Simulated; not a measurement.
# From contact to tunnelling in a linear Ir chain

Wanted: the passage from contact to tunnelling in a linear Ir chain.

Main program and level: unnamed code; DFT LDA, plane waves, PAW; relaxation of a chain's period, in the first sound run; inputs show where later runs differ.

## 1. Starting point

The cell holds 1 atom: 1 Ir. Its edges and angles: a = 7.500 Å, b = 7.500 Å, c = 2.623 Å, α = 90.0°, β = 90.0°, γ = 90.0°. Vacuum lies along a and b. The structure's axis is c.

## 2. Relaxation of atoms and period

Band widths follow the bond lengths, so the chain is relaxed first. The atoms and the third cell vector are free; the box across stays fixed as vacuum. Moments are seeded so that a magnetic state can form if it lies lower. A Fermi-Dirac smearing is set since the result may be a metal. The pressure printed is a third of the stress's trace over the whole box, vacuum included; only the stress along the axis is relaxed.

input.yaml reads:

```yaml
crystal:
  lattice:
    - [7.5, 0.0, 0.0]
    - [0.0, 7.5, 0.0]
    - [0.0, 0.0, 2.6226]
  atoms:
    - { symbol: Ir, position: [0.5, 0.5, 0.0], spin: 1.0 }
magnetization:
  spin_polarized: true
kpoints:
  mp_grid: { grid: [1, 1, 31] }
scf:
  occupations: { method: fermi_dirac, width: 0.05 }
hamiltonian:
  xc: lda
relax:
  cell: { fix: [a, b, alpha, beta, gamma] }
  max_steps: 60
```

Command:

```sh
> dft run input.yaml --threads 4 --pin off --max-ram 8192MiB --backend cpu --events-out ev --progress --plain --runs-dir out
```

Numbers of over 12 decimals in the logs are rounded to 6 here.

The log of the run:

```text
Engine: dft, aarch64-unknown-linux-gnu
Pseudopotentials: kind: paw
Pseudopotential: Ir, paw, valence charge 17, recommended cutoff 420 eV (normal), Ir.paw
Functional definition: SPW92
  exchange = slater_x
  correlation = pw_c
Crystal: 1 atoms, lattice volume = 147.521 Å³
Basis set: ecut = 420 eV, 2913 PW (Γ)
Bands: 13, of which v1, the nominal top of the filled ones, is band 9 counted from 1 (8 counted from 0)
Symmetry: 16 space group operations
Space group: P4/mmm (ITA 123), of the structure as read, at distance tolerance 5.3e-5 Å
Magnetic group: BNS 123.339 (UNI 999), of the structure as read, at distance tolerance 5.3e-5 Å
k-points: 16 of 31
Non-local potential: Ir, projectors of the file, l = 0: 3, l = 1: 2, l = 2: 2, l = 3: 1
PAW form: soft (Blöchl's): semilocal exchange-correlation on the pseudo side does not see the compensation charge
PAW frozen core: Ir, regenerated for the run's functional, and the local potential with it (the file was generated under x = pbe(κ = 0.804, μ = 0.219515), c = pbe(β = 0.066725))
PAW one-centre angular grid: Ir, 590 points (default); XC on 64 Gauss nodes
Initial density: superposition of atomic densities (neutral atoms: chi_scale 0, normalization atom)
Starting moments: Σ|m| = 1 μB on 1 of 1 site
Initial wavefunctions: pseudopotential atomic-orbital guess
Functional: x = slater, c = lda
iter 1 solved again at ethr=6.27e-4 eV; its pass at ethr=3.10e-3 eV (dr2=1.07e-1 eV) is discarded
SCF iter   1: F=—  HF=-11657.481515 eV  |F-HF|=—  |Δ(HF+E_count)|=         —  Δρ=1.13e-2 (↑1.13e-2 ↓5.87e-3)  dr2=1.08e-1  dr2_m=7.64e-2  M=1.141 μB ∫|m|=1.141 μB  β_m=0.30  ethr=6.27e-4  ⟨swp⟩=1.0  Hψ=2982  notcnv=0
Mixer restart at iter 1: flushing history
preconditioner: auto → LDOS  [metal: Δε(μ)=0.045 eV  Ē_g=5.817 eV  σ=0.050 eV  W_gap=0.22  n_scr=20 (ndim 8)  ℏωp=9.2 eV  f_vac=0.678  D(μ)=3.66/eV (n_scr^D=20)]
spin=Collinear: LDOS preconditioning applied to the charge; magnetization (m = ρ↑ − ρ↓) channel mixes plain (no charge-response kernel on spin).
SCF iter   2: F=—  HF=-11657.630549 eV  |F-HF|=—  |Δ(HF+E_count)|=         —  Δρ=8.55e-3 (↑8.55e-3 ↓5.72e-3)  dr2=4.15e-2  dr2_m=5.77e-2  M=1.350 μB ∫|m|=1.351 μB  β_m=0.30  ethr=6.27e-4  ⟨swp⟩=2.1  Hψ=566  notcnv=0
Mixer restart at iter 2: flushing history
SCF iter   3: F=—  HF=-11657.690451 eV  |F-HF|=—  |Δ(HF+E_count)|=   5.99e-2  Δρ=5.89e-3 (↑5.89e-3 ↓4.08e-3)  dr2=1.72e-2  dr2_m=2.79e-2  M=1.363 μB ∫|m|=1.364 μB  β_m=0.60  ethr=2.44e-4  ⟨swp⟩=2.4  Hψ=585  notcnv=0
SCF iter   4: F=—  HF=-11657.757010 eV  |F-HF|=—  |Δ(HF+E_count)|=   6.66e-2  Δρ=7.98e-4 (↑7.16e-4 ↓7.98e-4)  dr2=2.74e-4  dr2_m=6.29e-4  M=1.375 μB ∫|m|=1.376 μB  β_m=0.69  ethr=1.01e-4  ⟨swp⟩=2.4  Hψ=822  notcnv=0
SCF iter   5: F=—  HF=-11657.759380 eV  |F-HF|=—  |Δ(HF+E_count)|=   2.37e-3  Δρ=3.04e-4 (↑3.04e-4 ↓2.80e-4)  dr2=1.90e-4  dr2_m=7.79e-5  M=1.368 μB ∫|m|=1.369 μB  β_m=0.74  ethr=1.61e-6  ⟨swp⟩=2.0  Hψ=853  notcnv=0
SCF iter   6: F=—  HF=-11657.759480 eV  |F-HF|=—  |Δ(HF+E_count)|=   1.00e-4  Δρ=1.64e-4 (↑1.64e-4 ↓1.03e-4)  dr2=2.87e-5  dr2_m=2.06e-5  M=1.358 μB ∫|m|=1.360 μB  β_m=0.81  ethr=1.12e-6  ⟨swp⟩=1.6  Hψ=467  notcnv=0
SCF iter   7: F=—  HF=-11657.759484 eV  |F-HF|=—  |Δ(HF+E_count)|=   3.92e-6  Δρ=6.12e-5 (↑6.12e-5 ↓3.99e-5)  dr2=2.68e-6  dr2_m=3.13e-6  M=1.354 μB ∫|m|=1.355 μB  β_m=0.90  ethr=1.69e-7  ⟨swp⟩=1.7  Hψ=505  notcnv=0
SCF iter   8: F=—  HF=-11657.759484 eV  |F-HF|=—  |Δ(HF+E_count)|=   4.69e-7  Δρ=1.98e-5 (↑9.54e-6 ↓1.98e-5)  dr2=3.44e-7  dr2_m=1.95e-7  M=1.350 μB ∫|m|=1.352 μB  β_m=0.95  ethr=1.57e-8  ⟨swp⟩=2.3  Hψ=629  notcnv=0
SCF iter   9: F=—  HF=-11657.759485 eV  |F-HF|=—  |Δ(HF+E_count)|=   5.15e-7  Δρ=1.06e-5 (↑7.37e-6 ↓1.06e-5)  dr2=4.52e-8  dr2_m=9.65e-8  M=1.350 μB ∫|m|=1.351 μB  β_m=0.98  ethr=2.03e-9  ⟨swp⟩=2.8  Hψ=699  notcnv=0
SCF iter  10: F=—  HF=-11657.759485 eV  |F-HF|=—  |Δ(HF+E_count)|=   1.46e-7  Δρ=1.44e-6 (↑1.44e-6 ↓1.16e-6)  dr2=1.10e-9  dr2_m=2.18e-9  M=1.349 μB ∫|m|=1.350 μB  β_m=0.99  ethr=2.66e-10  ⟨swp⟩=2.0  Hψ=701  notcnv=0
SCF iter  11: F=-11657.759485 eV  HF=-11657.759485 eV  |F-HF|=6.55e-11  |Δ(HF+E_count)|=  7.51e-10  Δρ=3.67e-7 (↑7.50e-8 ↓3.67e-7)  dr2=1.18e-10  dr2_m=5.09e-11  M=1.349 μB ∫|m|=1.350 μB  ethr=6.45e-12  ⟨swp⟩=1.0  Hψ=1192  notcnv=0
SCF 1 converged in 11 iterations: F = -11657.759485 eV  dr2 = 1.18e-10
  greatest PAW one-centre occupation: 1.000 electrons in one spin orbital (limit 2), on the Ir atom at site 0 (counted from 0), in its partial waves of l = 0
relax step   1: F+E_penalty+E_count = -11657.75948496 eV  Δ(F+E_penalty+E_count) = +0.000e0 eV  max|allowed force component| = 0.000e0 eV/Å  Δτ_max = 0.0000 Å  P = -3.611 GPa  Ω = 147.521 Å³  fix = [a, b, alpha, beta, gamma]  reactions: a -0.118, b -0.118 GPa  (11 SCF iters, dr2 threshold 1.00e-7 eV, accepted)
Crystal: 1 atoms, lattice volume = 140.330 Å³
Basis set: ecut = 420 eV, 2745 PW (Γ)
Initial density: handed on by an earlier stage of this run
Starting moments: Σ|m| = 1 μB on 1 of 1 site; this step starts from the density that it was given
Initial wavefunctions: those handed on with the density
iter 1 solved again at ethr=2.22e-5 eV; its pass at ethr=3.10e-3 eV (dr2=3.78e-3 eV) is discarded
SCF iter   1: F=—  HF=-11658.229198 eV  |F-HF|=—  |Δ(HF+E_count)|=         —  Δρ=5.08e-3 (↑5.08e-3 ↓3.96e-3)  dr2=3.89e-3  dr2_m=2.38e-2  M=1.050 μB ∫|m|=1.052 μB  β_m=0.30  ethr=2.22e-5  ⟨swp⟩=1.6  Hψ=3088  notcnv=0
preconditioner: auto → LDOS  [metal: Δε(μ)=0.028 eV  Ē_g=6.294 eV  σ=0.050 eV  W_gap=0.14  n_scr=20 (ndim 8)  ℏωp=9.4 eV  f_vac=0.691  D(μ)=2.90/eV (n_scr^D=20)]
spin=Collinear: LDOS preconditioning applied to the charge; magnetization (m = ρ↑ − ρ↓) channel mixes plain (no charge-response kernel on spin).
SCF iter   2: F=—  HF=-11658.229582 eV  |F-HF|=—  |Δ(HF+E_count)|=   3.84e-4  Δρ=3.96e-3 (↑3.96e-3 ↓3.26e-3)  dr2=1.99e-3  dr2_m=1.53e-2  M=1.016 μB ∫|m|=1.019 μB  β_m=0.58  ethr=2.22e-5  ⟨swp⟩=1.0  Hψ=416  notcnv=0
SCF iter   3: F=—  HF=-11658.234171 eV  |F-HF|=—  |Δ(HF+E_count)|=   4.59e-3  Δρ=8.04e-4 (↑8.04e-4 ↓7.03e-4)  dr2=1.00e-4  dr2_m=6.84e-4  M=0.904 μB ∫|m|=0.906 μB  β_m=0.69  ethr=1.17e-5  ⟨swp⟩=2.0  Hψ=721  notcnv=0
SCF iter   4: F=—  HF=-11658.234723 eV  |F-HF|=—  |Δ(HF+E_count)|=   5.52e-4  Δρ=2.32e-4 (↑1.63e-4 ↓2.32e-4)  dr2=1.22e-5  dr2_m=4.59e-5  M=0.871 μB ∫|m|=0.874 μB  β_m=0.82  ethr=5.88e-7  ⟨swp⟩=2.0  Hψ=697  notcnv=0
[...]
SCF iter   4: F=—  HF=-11658.627789 eV  |F-HF|=—  |Δ(HF+E_count)|=   2.75e-5  Δρ=7.48e-5 (↑7.48e-5 ↓5.43e-5)  dr2=4.84e-6  dr2_m=3.61e-6  M=0.662 μB ∫|m|=0.664 μB  β_m=0.76  ethr=2.15e-7  ⟨swp⟩=2.4  Hψ=699  notcnv=0
SCF iter   5: F=—  HF=-11658.627788 eV  |F-HF|=—  |Δ(HF+E_count)|=   8.83e-7  Δρ=1.72e-5 (↑1.29e-5 ↓1.72e-5)  dr2=2.36e-7  dr2_m=1.89e-7  M=0.662 μB ∫|m|=0.664 μB  β_m=0.73  ethr=2.85e-8  ⟨swp⟩=2.3  Hψ=660  notcnv=0
SCF iter   6: F=—  HF=-11658.627788 eV  |F-HF|=—  |Δ(HF+E_count)|=   2.78e-7  Δρ=6.22e-6 (↑4.36e-6 ↓6.22e-6)  dr2=2.71e-8  dr2_m=2.41e-8  M=0.662 μB ∫|m|=0.664 μB  β_m=0.86  ethr=1.39e-9  ⟨swp⟩=2.4  Hψ=688  notcnv=0
iter 7 did not close the SCF: its close was put off for a magnetic moment that had not settled (scf_convergence_deferred on its scf_iter line)
SCF iter   7: F=-11658.627788 eV  HF=-11658.627788 eV  |F-HF|=7.71e-10  |Δ(HF+E_count)|=   4.97e-8  Δρ=1.42e-6 (↑1.35e-6 ↓1.42e-6)  dr2=1.91e-9  dr2_m=1.36e-9  M=0.661 μB ∫|m|=0.663 μB  β_m=0.92  ethr=1.59e-10  ⟨swp⟩=2.0  Hψ=1376  notcnv=0
SCF iter   8: F=-11658.627788 eV  HF=-11658.627788 eV  |F-HF|=1.69e-10  |Δ(HF+E_count)|=   1.32e-9  Δρ=5.27e-7 (↑2.76e-7 ↓5.27e-7)  dr2=2.89e-10  dr2_m=1.13e-10  M=0.661 μB ∫|m|=0.663 μB  ethr=1.12e-11  ⟨swp⟩=1.0  Hψ=1219  notcnv=0
SCF 3 converged in 8 iterations: F = -11658.627788 eV  dr2 = 2.89e-10
relax step   3: F+E_penalty+E_count = -11658.62778846 eV  Δ(F+E_penalty+E_count) = -3.930e-1 eV  max|allowed force component| = 0.000e0 eV/Å  Δτ_max = 0.0000 Å  P = -2.372 GPa  Ω = 133.138 Å³  energy of the carried Pulay correction = +4.220e-4 eV  fix = [a, b, alpha, beta, gamma]  reactions: a -0.120, b -0.120 GPa  (8 SCF iters, dr2 threshold 1.00e-7 eV, accepted)
[...]
relax step   4: F+E_penalty+E_count = -11658.79327108 eV  Δ(F+E_penalty+E_count) = -1.655e-1 eV  max|allowed force component| = 0.000e0 eV/Å  Δτ_max = 0.0000 Å  P = +0.029 GPa  Ω = 125.946 Å³  energy of the carried Pulay correction = +6.413e-4 eV  fix = [a, b, alpha, beta, gamma]  reactions: a -0.119, b -0.119 GPa  (8 SCF iters, dr2 threshold 1.00e-7 eV, accepted)
[...]
relax step   5: F+E_penalty+E_count = -11658.79350608 eV  Δ(F+E_penalty+E_count) = -2.350e-4 eV  max|allowed force component| = 0.000e0 eV/Å  Δτ_max = 0.0000 Å  P = -0.084 GPa  Ω = 126.197 Å³  energy of the carried Pulay correction = +6.336e-4 eV  fix = [a, b, alpha, beta, gamma]  reactions: a -0.119, b -0.119 GPa  (7 SCF iters, dr2 threshold 1.00e-7 eV, accepted)
Initial wavefunctions: pseudopotential atomic-orbital guess (no wavefunctions were taken with the density)
iter 1 solved again at ethr=1.50e-7 eV; its pass at ethr=3.10e-3 eV (dr2=2.55e-5 eV) is discarded
SCF iter   1: F=—  HF=-11658.792472 eV  |F-HF|=—  |Δ(HF+E_count)|=         —  Δρ=9.55e-5 (↑9.55e-5 ↓9.48e-5)  dr2=7.47e-6  dr2_m=7.71e-8  M=0.582 μB ∫|m|=0.583 μB  β_m=0.65  ethr=1.50e-7  ⟨swp⟩=3.6  Hψ=3672  notcnv=0
preconditioner: auto → LDOS  [metal: Δε(μ)=0.033 eV  Ē_g=7.394 eV  σ=0.050 eV  W_gap=0.16  n_scr=8 (ndim 8)  ℏωp=9.9 eV  f_vac=0.698  D(μ)=2.17/eV (n_scr^D=12)]
spin=Collinear: LDOS preconditioning applied to the charge; magnetization (m = ρ↑ − ρ↓) channel mixes plain (no charge-response kernel on spin).
SCF iter   2: F=—  HF=-11658.792470 eV  |F-HF|=—  |Δ(HF+E_count)|=   2.33e-6  Δρ=3.06e-5 (↑3.06e-5 ↓3.01e-5)  dr2=6.56e-7  dr2_m=1.18e-7  M=0.582 μB ∫|m|=0.583 μB  β_m=0.55  ethr=4.40e-8  ⟨swp⟩=2.1  Hψ=658  notcnv=0
SCF iter   3: F=—  HF=-11658.792470 eV  |F-HF|=—  |Δ(HF+E_count)|=   3.27e-7  Δρ=1.06e-5 (↑1.06e-5 ↓1.05e-5)  dr2=9.38e-8  dr2_m=5.54e-8  M=0.582 μB ∫|m|=0.583 μB  β_m=0.71  ethr=3.86e-9  ⟨swp⟩=1.6  Hψ=530  notcnv=0
SCF iter   4: F=—  HF=-11658.792471 eV  |F-HF|=—  |Δ(HF+E_count)|=   8.05e-8  Δρ=3.07e-6 (↑3.07e-6 ↓2.76e-6)  dr2=8.85e-9  dr2_m=8.33e-9  M=0.583 μB ∫|m|=0.583 μB  β_m=0.85  ethr=5.52e-10  ⟨swp⟩=2.0  Hψ=562  notcnv=0
SCF iter   5: F=—  HF=-11658.792471 eV  |F-HF|=—  |Δ(HF+E_count)|=   1.26e-9  Δρ=1.95e-7 (↑1.95e-7 ↓1.93e-7)  dr2=1.40e-10  dr2_m=6.45e-12  M=0.583 μB ∫|m|=0.583 μB  β_m=0.85  ethr=5.21e-11  ⟨swp⟩=2.0  Hψ=571  notcnv=0
SCF iter   6: F=—  HF=-11658.792471 eV  |F-HF|=—  |Δ(HF+E_count)|=  4.55e-11  Δρ=1.70e-7 (↑1.70e-7 ↓1.61e-7)  dr2=3.17e-11  dr2_m=2.22e-11  M=0.583 μB ∫|m|=0.583 μB  β_m=0.79  ethr=1.00e-12  ⟨swp⟩=2.5  Hψ=678  notcnv=0
SCF iter   7: F=—  HF=-11658.792471 eV  |F-HF|=—  |Δ(HF+E_count)|=  5.46e-12  Δρ=8.18e-8 (↑7.26e-8 ↓8.18e-8)  dr2=5.35e-12  dr2_m=4.30e-12  M=0.583 μB ∫|m|=0.583 μB  β_m=0.90  ethr=1.00e-12  ⟨swp⟩=1.0  Hψ=416  notcnv=0
SCF iter   8: F=-11658.792471 eV  HF=-11658.792471 eV  |F-HF|=1.82e-12  |Δ(HF+E_count)|=  1.64e-11  Δρ=3.40e-8 (↑1.50e-8 ↓3.40e-8)  dr2=8.32e-13  dr2_m=4.36e-13  M=0.583 μB ∫|m|=0.583 μB  ethr=1.00e-12  ⟨swp⟩=3.9  Hψ=1594  notcnv=0
SCF 6 converged in 8 iterations: F = -11658.792471 eV  dr2 = 8.32e-13
relax step   6: F+E_penalty+E_count = -11658.79247058 eV  Δ(F+E_penalty+E_count) = +1.036e-3 eV  max|allowed force component| = 0.000e0 eV/Å  Δτ_max = 0.0000 Å  P = -0.083 GPa  Ω = 126.197 Å³  fix = [a, b, alpha, beta, gamma]  reactions: a -0.117, b -0.117 GPa  stress off target by 1.41e-2 GPa on what of the cell is left free  SCF on the basis re-selected at this cell (its energy is not comparable with the rows above)  (8 SCF iters)
basis re-selected at this cell: Δ(F+E_penalty+E_count) = +1.036e-3 eV, ΔP = +0.001 GPa vs the last step (what re-selecting the basis moved, of the pressure what is left beyond the Pulay correction that the steps carried, after the strain that the cell walked since its last selection, with what the two solves' SCF thresholds leave and, on support functions, any second-order correction that the steps lacked; it is no measure of the basis error at this ecutwfc). The dense FFT grid was sized anew with the basis: this SCF ran on 54×54×15 points, the steps before it on 54×54×18, so part of this shift can come from that change (see relax.cell in the input reference). [rest of the remark cut]
SCF converged after 8 iterations
Magnetization: 0.5826 μB (8.7913 up, 8.2087 down)
Absolute magnetization: 0.5835 μB (∫|ρ↑−ρ↓|, with the PAW one-centre terms)
Spin contamination: 0.0012 ħ² per cell (⟨S²⟩ above its minimum at these occupations)
Per-site moments (μB) at R_I (Å): [(0.404661, 0.925444)]
Free energy (F): -11658.792471 eV
Harris-Foulkes:  -11658.792471 eV  (|F-HF|=1.82e-12)
Internal energy: -11658.774255 eV  (E = F + TS)
E sigma→0 (E₀):  -11658.783363 eV
Entropy (-TS):   -0.018216 eV (-18.216 meV/atom)
Fermi energy:    -2.576311 eV
--- Per-component energies (eV) ---
  E_band       = -538.339069
  E_kinetic    = 620.383106
  E_local      = -4771.422590  (includes V_loc(G=0)·N_el)
  E_nonlocal   = 84.198605
  E_hartree    = 2031.035127
  E_xc         = -261.423115
  E_vxc        = -293.359608  (∫ρ·V_xc dr)
  E_paw        = -8954.620248  (= ΣΔE_a)
  E_vpaw       = -240.208853  (= ΣTr[D̂ρ^β])
  E_aug_tail   = 0.000051  (compensation charges beyond the density's cutoff)
  E_ewald      = -407.336793
  E_core_change = 0.411602  (= ΣΔE_core)
  E_smearing   = -0.018216  (= −TS)
  E_closure    = -0.000000  (closes the sum)
  Σ components = -11658.792471   (vs F -11658.792471, Δ=0.00e0)
--- Forces (eV/Å), atoms counted from 1 ---
  atom   1  Ir     0.00000000     0.00000000     0.00000000
  max |Σ_I F_I| component: 2.02e-28 eV/Å
--- Stress (GPa, compression-positive) ---
       -0.116913       0.000000       0.000000
        0.000000      -0.116913       0.000000
        0.000000       0.000000      -0.014054
  P = ⅓ Tr σ = -0.0826 GPa (-0.826 kbar)
--- Relaxed structure (5 steps of the walk, 5 accepted, 1 SCFs on fresh bases) ---
  F+E_penalty+E_count = -11658.79247058 eV   max|allowed force component| = 0.000e0 eV/Å   (the final SCF, on the basis selected at the relaxed cell)
  cell:  # Å, volume = 126.1969 Å³
    - [7.5, 0.0, 0.0]
    - [0.0, 7.5, 0.0]
    - [0.0, 0.0, 2.243501]
  atoms:
    - { symbol: Ir, position: [0.5, 0.5, 0.0] }
```

The job ended after 6.6 s (4 threads of Arm Neoverse V2, shared host; peak memory 0.37 GiB; 22 s of CPU time).

The steps of the relaxation:

```tsv
step	energy less that of the first step (eV)	largest force component (eV/Å)	pressure (GPa)	volume (Å³)
1	0.0000	0.0000	-3.61	147.52
2	-0.4753	0.0000	-3.45	140.33
3	-0.8683	0.0000	-2.37	133.14
4	-1.0338	0.0000	0.03	125.95
5	-1.0340	0.0000	-0.08	126.20
6*	-1.0330	0.0000	-0.08	126.20
```

Relaxation steps marked * repeat the geometry before them on a plane-wave basis chosen anew for their cell, so energy and pressure can jump there.

```tsv
cell as run	before	after	change
c (Å)	2.623	2.244	-14.5 %
```

Final coordinates:

```xyz
1
Lattice="7.5000 0.0000 0.0000 0.0000 7.5000 0.0000 0.0000 0.0000 2.2435" Properties=species:S:1:pos:R:3
Ir    3.7500    3.7500    0.0000
```

Numbers from this step:

```yaml
energy_at_zero_smearing: -11658.7834 eV
total_moment: 0.5826 μB
absolute_moment: 0.5835 μB
cell_length_along_the_wire: 2.244 Å
```

Site moment by atom:

```tsv
atom	site moment (μB)
Ir1	0.405
```

The cell's length comes to 2.244 Å with an absolute moment of 0.58 μB a cell. That is -14 % against the start, more than a small adjustment.

The cell shrank by 14.5 % in its periodic edges.

(Part 1 of 4 ends here.)

[Logs are printed without paths, hosts, clocks, repeated set-up lines and the standing remarks that a program may print on its own settings, such as how far it seeks lower states.]

[Hosts, paths, dates, database ids (printed as entryN), source tags and the programs' standing remarks are cut or masked in the printed files.]
